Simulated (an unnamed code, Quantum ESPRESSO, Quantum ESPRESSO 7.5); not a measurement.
## Ballistic transmission: Si chain with one bond drawn out by 1.5 Å

How well does the junction conduct in the ballistic limit? It is: Si chain with one bond drawn out by 1.5 Å.

Calculated with Quantum ESPRESSO 7.5; plane-wave DFT, PBE, GBRV ultrasoft pseudopotentials (cross-check by the unnamed code with PAW datasets).

### Step 1. Starting point

The cell holds 10 atoms: 10 Si. Cell: a = 7.500 Å, b = 7.500 Å, c = 23.500 Å, α = 90.0°, β = 90.0°, γ = 90.0°. Regions: left lead, 5 atoms (5 Si); right lead, 5 atoms (5 Si). Vacuum lies along a and b. The structure is stacked along c, and the current runs across the ab planes.

### Step 2. Self-consistent run

One periodic cell holds a stretch of lead, the junction and more lead; the atoms stay as built.

scf.in reads:

```
&control
  prefix = 'scf'
  outdir = './out'
  pseudo_dir = './pseudo'
  calculation = 'scf'
  tprnfor = .true.
/
&system
  ibrav = 0
  nat = 10
  ntyp = 1
  ecutwfc = 34
  ecutrho = 170
  occupations = 'smearing'
  smearing = 'mv'
  degauss = 0.01
/
&electrons
  conv_thr = 1e-07
  mixing_beta = 0.25
  electron_maxstep = 120
  mixing_mode = 'local-TF'
/
ATOMIC_SPECIES
  Si  28.0850  si_pbe_v1.uspp.F.UPF
CELL_PARAMETERS angstrom
  7.50000000000000 0.00000000000000 0.00000000000000
  0.00000000000000 7.50000000000000 0.00000000000000
  0.00000000000000 0.00000000000000 23.50000000000000
ATOMIC_POSITIONS crystal
  Si  0.500000000000 0.500000000000 0.000000000000
  Si  0.500000000000 0.500000000000 0.093617021277
  Si  0.500000000000 0.500000000000 0.187234042553
  Si  0.500000000000 0.500000000000 0.280851063830
  Si  0.500000000000 0.500000000000 0.374468085106
  Si  0.500000000000 0.500000000000 0.531914893617
  Si  0.500000000000 0.500000000000 0.625531914894
  Si  0.500000000000 0.500000000000 0.719148936170
  Si  0.500000000000 0.500000000000 0.812765957447
  Si  0.500000000000 0.500000000000 0.906382978723
K_POINTS automatic
  1 1 3 0 0 0
```

The run is started by

```
$ OMP_NUM_THREADS=1 mpirun -n 2 pw.x -nk 1 -in scf.in > scf.out
```

Log:

```text
Program PWSCF v.7.5 starts
[citation notice left out]

     Parallel version (MPI & OpenMP), running on       2 processor cores
     Number of MPI processes:                 2
     Threads/MPI process:                     1

     MPI processes distributed on     1 nodes
[...]
Current dimensions of program PWSCF are:
     Max number of different atomic species (ntypx) = 10
     Max number of k-points (npk) =  40000
     Max angular momentum in pseudopotentials (lmaxx) =  4
     Message from routine setup:
     using ibrav=0 with symmetry is DISCOURAGED, use correct ibrav instead

     R & G space division:  proc/nbgrp/npool/nimage =       2
     Subspace diagonalization in iterative solution of the eigenvalue problem:
     a serial algorithm will be used

     Parallelization info
     --------------------
     sticks:   dense  smooth     PW     G-vecs:    dense   smooth      PW
     Min        1354    1088    276               167060   119480   15310
     Max        1355    1089    277               167073   119485   15317
     Sum        2709    2177    553               334133   238965   30627

     Using Slab Decomposition

     bravais-lattice index     =            0
     lattice parameter (alat)  =      14.1729  a.u.
     unit-cell volume          =    8920.4547 (a.u.)^3
     number of atoms/cell      =           10
     number of atomic types    =            1
     number of electrons       =        40.00
     number of Kohn-Sham states=           24
     kinetic-energy cutoff     =      34.0000  Ry
     charge density cutoff     =     170.0000  Ry
     scf convergence threshold =      1.0E-07
     mixing beta               =       0.2500
     number of iterations used =            8  local-TF  mixing
     Exchange-correlation= SLA  PW   PBE  PBE
                           (   1   4   3   4   0   0   0)

     celldm(1)=  14.172946  celldm(2)=   0.000000  celldm(3)=   0.000000
     celldm(4)=   0.000000  celldm(5)=   0.000000  celldm(6)=   0.000000

     crystal axes: (cart. coord. in units of alat)
               a(1) = (   1.000000   0.000000   0.000000 )
               a(2) = (   0.000000   1.000000   0.000000 )
               a(3) = (   0.000000   0.000000   3.133333 )

     reciprocal axes: (cart. coord. in units 2 pi/alat)
               b(1) = (  1.000000  0.000000  0.000000 )
               b(2) = (  0.000000  1.000000  0.000000 )
               b(3) = (  0.000000  0.000000  0.319149 )

     PseudoPot. # 1 for Si read from file:
     ./pseudo/si_pbe_v1.uspp.F.UPF
     Pseudo is Ultrasoft + core correction, Zval =  4.0
     Generated by new atomic code, or converted to UPF format
     Using radial grid of  899 points,  6 beta functions with:
                l(1) =   0
                l(2) =   0
                l(3) =   1
                l(4) =   1
                l(5) =   2
                l(6) =   2
     Q(r) pseudized with  8 coefficients,  rinner =    0.900   0.900   0.900
                                                       0.900   0.900

     atomic species   valence    mass     pseudopotential
     Si                4.00    28.08500     Si( 1.00)

      8 Sym. Ops. (no inversion) found

   Cartesian axes

     site n.     atom                  positions (alat units)
         1        Si     tau(   1) = (   0.5000000   0.5000000   0.0000000  )
         2        Si     tau(   2) = (   0.5000000   0.5000000   0.2933333  )
         3        Si     tau(   3) = (   0.5000000   0.5000000   0.5866667  )
         4        Si     tau(   4) = (   0.5000000   0.5000000   0.8800000  )
         5        Si     tau(   5) = (   0.5000000   0.5000000   1.1733333  )
         6        Si     tau(   6) = (   0.5000000   0.5000000   1.6666667  )
         7        Si     tau(   7) = (   0.5000000   0.5000000   1.9600000  )
         8        Si     tau(   8) = (   0.5000000   0.5000000   2.2533333  )
         9        Si     tau(   9) = (   0.5000000   0.5000000   2.5466667  )
        10        Si     tau(  10) = (   0.5000000   0.5000000   2.8400000  )

     number of k points=     2  Marzari-Vanderbilt smearing, width (Ry)=  0.0100
                       cart. coord. in units 2pi/alat
        k(    1) = (   0.0000000   0.0000000   0.0000000), wk =   0.6666667
        k(    2) = (   0.0000000   0.0000000   0.1063830), wk =   1.3333333

     Dense  grid:   334133 G-vectors     FFT dimensions: (  60,  60, 192)

     Smooth grid:   238965 G-vectors     FFT dimensions: (  54,  54, 180)

     Estimated max dynamical RAM per process >     698.12 MB

     Estimated total dynamical RAM >       1.36 GB

     Initial potential from superposition of free atoms

     starting charge      39.9933, renormalised to      40.0000

     negative rho (up, down):  2.028E-05 0.000E+00
     Starting wfcs are   40 randomized atomic wfcs

     total cpu time spent up to now is        1.7 secs

     per-process dynamical memory:   144.2 Mb

     Self-consistent Calculation

     iteration #  1     ecut=    34.00 Ry     beta= 0.25
     Davidson diagonalization with overlap
     ethr =  1.00E-02,  avg # of iterations =  2.0

     negative rho (up, down):  1.120E-06 0.000E+00

     total cpu time spent up to now is        5.3 secs

     total energy              =     -94.50187900 Ry
     estimated scf accuracy    <       0.49259908 Ry

     iteration #  2     ecut=    34.00 Ry     beta= 0.25
[...]
total energy              =     -94.37096430 Ry
     estimated scf accuracy    <       0.35812765 Ry

     iteration #  3     ecut=    34.00 Ry     beta= 0.25
[...]
total energy              =     -94.42712754 Ry
     estimated scf accuracy    <       0.12726902 Ry

     iteration #  4     ecut=    34.00 Ry     beta= 0.25
[...]
total energy              =     -94.44077357 Ry
     estimated scf accuracy    <       0.14156499 Ry

     iteration #  5     ecut=    34.00 Ry     beta= 0.25
[...]
total energy              =     -94.41636157 Ry
     estimated scf accuracy    <       0.10827449 Ry

     iteration #  6     ecut=    34.00 Ry     beta= 0.25
[...]
total energy              =     -94.41962583 Ry
     estimated scf accuracy    <       0.02325419 Ry

     iteration #  7     ecut=    34.00 Ry     beta= 0.25
[...]
negative rho (up, down):  1.123E-06 0.000E+00

[...]
total energy              =     -94.41763704 Ry
     estimated scf accuracy    <       0.00767171 Ry

     iteration #  8     ecut=    34.00 Ry     beta= 0.25
[...]
negative rho (up, down):  8.923E-06 0.000E+00

[...]
total energy              =     -94.41965224 Ry
     estimated scf accuracy    <       0.00618871 Ry

     iteration #  9     ecut=    34.00 Ry     beta= 0.25
[...]
negative rho (up, down):  5.108E-06 0.000E+00

[...]
total energy              =     -94.41879576 Ry
     estimated scf accuracy    <       0.00573855 Ry

     iteration # 10     ecut=    34.00 Ry     beta= 0.25
[...]
negative rho (up, down):  2.395E-06 0.000E+00

[...]
total energy              =     -94.41934219 Ry
     estimated scf accuracy    <       0.00033345 Ry

     iteration # 11     ecut=    34.00 Ry     beta= 0.25
[...]
negative rho (up, down):  7.208E-06 0.000E+00

[...]
total energy              =     -94.41936037 Ry
     estimated scf accuracy    <       0.00022167 Ry

     iteration # 12     ecut=    34.00 Ry     beta= 0.25
[...]
negative rho (up, down):  1.009E-04 0.000E+00

[...]
total energy              =     -94.41935140 Ry
     estimated scf accuracy    <       0.00013173 Ry

     iteration # 13     ecut=    34.00 Ry     beta= 0.25
[...]
negative rho (up, down):  1.018E-04 0.000E+00

[...]
total energy              =     -94.41937364 Ry
     estimated scf accuracy    <       0.00008272 Ry

     iteration # 14     ecut=    34.00 Ry     beta= 0.25
[...]
negative rho (up, down):  7.760E-05 0.000E+00

[...]
total energy              =     -94.41938204 Ry
     estimated scf accuracy    <       0.00000362 Ry

     iteration # 15     ecut=    34.00 Ry     beta= 0.25
[...]
negative rho (up, down):  6.189E-05 0.000E+00

[...]
total energy              =     -94.41938409 Ry
     estimated scf accuracy    <       0.00000377 Ry

     iteration # 16     ecut=    34.00 Ry     beta= 0.25
[...]
negative rho (up, down):  6.247E-05 0.000E+00

[...]
total energy              =     -94.41938562 Ry
     estimated scf accuracy    <       0.00000509 Ry

     iteration # 17     ecut=    34.00 Ry     beta= 0.25
[...]
negative rho (up, down):  7.121E-05 0.000E+00

[...]
total energy              =     -94.41938544 Ry
     estimated scf accuracy    <       0.00000295 Ry

     iteration # 18     ecut=    34.00 Ry     beta= 0.25
[...]
negative rho (up, down):  6.207E-05 0.000E+00

[...]
total energy              =     -94.41938534 Ry
     estimated scf accuracy    <       0.00000185 Ry

     iteration # 19     ecut=    34.00 Ry     beta= 0.25
[...]
negative rho (up, down):  5.619E-05 0.000E+00

[...]
total energy              =     -94.41938534 Ry
     estimated scf accuracy    <       0.00000047 Ry

     iteration # 20     ecut=    34.00 Ry     beta= 0.25
[...]
negative rho (up, down):  5.499E-05 0.000E+00

[...]
End of self-consistent calculation

          k = 0.0000 0.0000 0.0000 ( 29915 PWs)   bands (ev):

   -12.6468 -12.4342 -12.0724 -11.5448 -11.0830 -10.3076  -9.5578  -8.5051
    -7.5934  -5.8923  -5.3781  -4.5940  -4.5940  -4.4018  -4.4018  -4.0887
    -4.0887  -3.5932  -3.5932  -3.2219  -3.2192  -3.2192  -2.4215  -2.4214

          k = 0.0000 0.0000 0.1064 ( 29838 PWs)   bands (ev):

   -12.6458 -12.4381 -12.0623 -11.5698 -11.0434 -10.3602  -9.4891  -8.5927
    -7.4967  -6.0852  -5.1660  -4.5913  -4.5913  -4.4123  -4.4123  -4.0627
    -4.0627  -3.6521  -3.6521  -3.4299  -3.1358  -3.1358  -2.5220  -2.5220

     the Fermi energy is    -3.2614 ev

!    total energy              =     -94.41938544 Ry
     estimated scf accuracy    <       0.00000006 Ry
     smearing contrib. (-TS)   =      -0.00131792 Ry
     internal energy E=F+TS    =     -94.41806752 Ry

     The total energy is F=E-TS. E is the sum of the following terms:
     one-electron contribution =     -84.46097271 Ry
     hartree contribution      =      46.98608711 Ry
     xc contribution           =     -41.08218721 Ry
     ewald contribution        =     -15.86099471 Ry

     convergence has been achieved in  20 iterations

     negative rho (up, down):  5.499E-05 0.000E+00

     Forces acting on atoms (cartesian axes, Ry/au):

     atom    1 type  1   force =     0.00000000    0.00000000    0.02569716
     atom    2 type  1   force =     0.00000000    0.00000000    0.00485286
     atom    3 type  1   force =     0.00000000    0.00000000    0.01048519
     atom    4 type  1   force =     0.00000000    0.00000000    0.00558310
     atom    5 type  1   force =     0.00000000    0.00000000   -0.00500875
     atom    6 type  1   force =     0.00000000    0.00000000    0.00500793
     atom    7 type  1   force =     0.00000000    0.00000000   -0.00558562
     atom    8 type  1   force =     0.00000000    0.00000000   -0.01048449
     atom    9 type  1   force =     0.00000000    0.00000000   -0.00484876
     atom   10 type  1   force =     0.00000000    0.00000000   -0.02569861

     Total force =     0.041234     Total SCF correction =     0.000228

[...]
=------------------------------------------------------------------------------=
   JOB DONE.
=------------------------------------------------------------------------------=
```

The job ended after 68 s (2 MPI ranks of Arm Neoverse V2, shared host; peak memory 1.4 GiB; 2.3 min of CPU time).

This step gave:

| Item | Value |
| --- | --- |
| free energy | -1284.6412 eV |
| Fermi energy | -3.261 eV |

The program's own clock; routines nest. Time by routine:

```
   routine  wall time (s)  calls
     PWSCF          67.75      1
 electrons          64.79      1
   c_bands          24.04     20
   cegterg          22.35     40
     h_psi          18.39    133
      fftw          15.42   5720
  sum_band          14.86     20
  vloc_psi          13.83    133
   mix_rho          13.52     20
      newd          10.59     21
      ffts           8.39   2150
    calbec           3.31    181
     s_psi           2.27    133
add_vuspsi           2.27    133
```

The run needed 20 iterations to bring the estimated error under 1e-07 Ry; the largest force on any atom, held or free, is 0.66 eV/Å.

[end of part 1 of 4]

[Logs are printed without paths, hosts, clocks, repeated set-up lines and the standing remarks that a program may print on its own settings, such as how far it seeks lower states.]

[Hosts, paths, dates, database ids (printed as entryN), source tags and the programs' standing remarks are cut or masked in the printed files.]

[Maps of the electrostatic potential energy from the unnamed code leave out the sawtooth potential of an applied field or a dipole correction, so their vacuum need not be flat; planar profiles and work functions include it.]
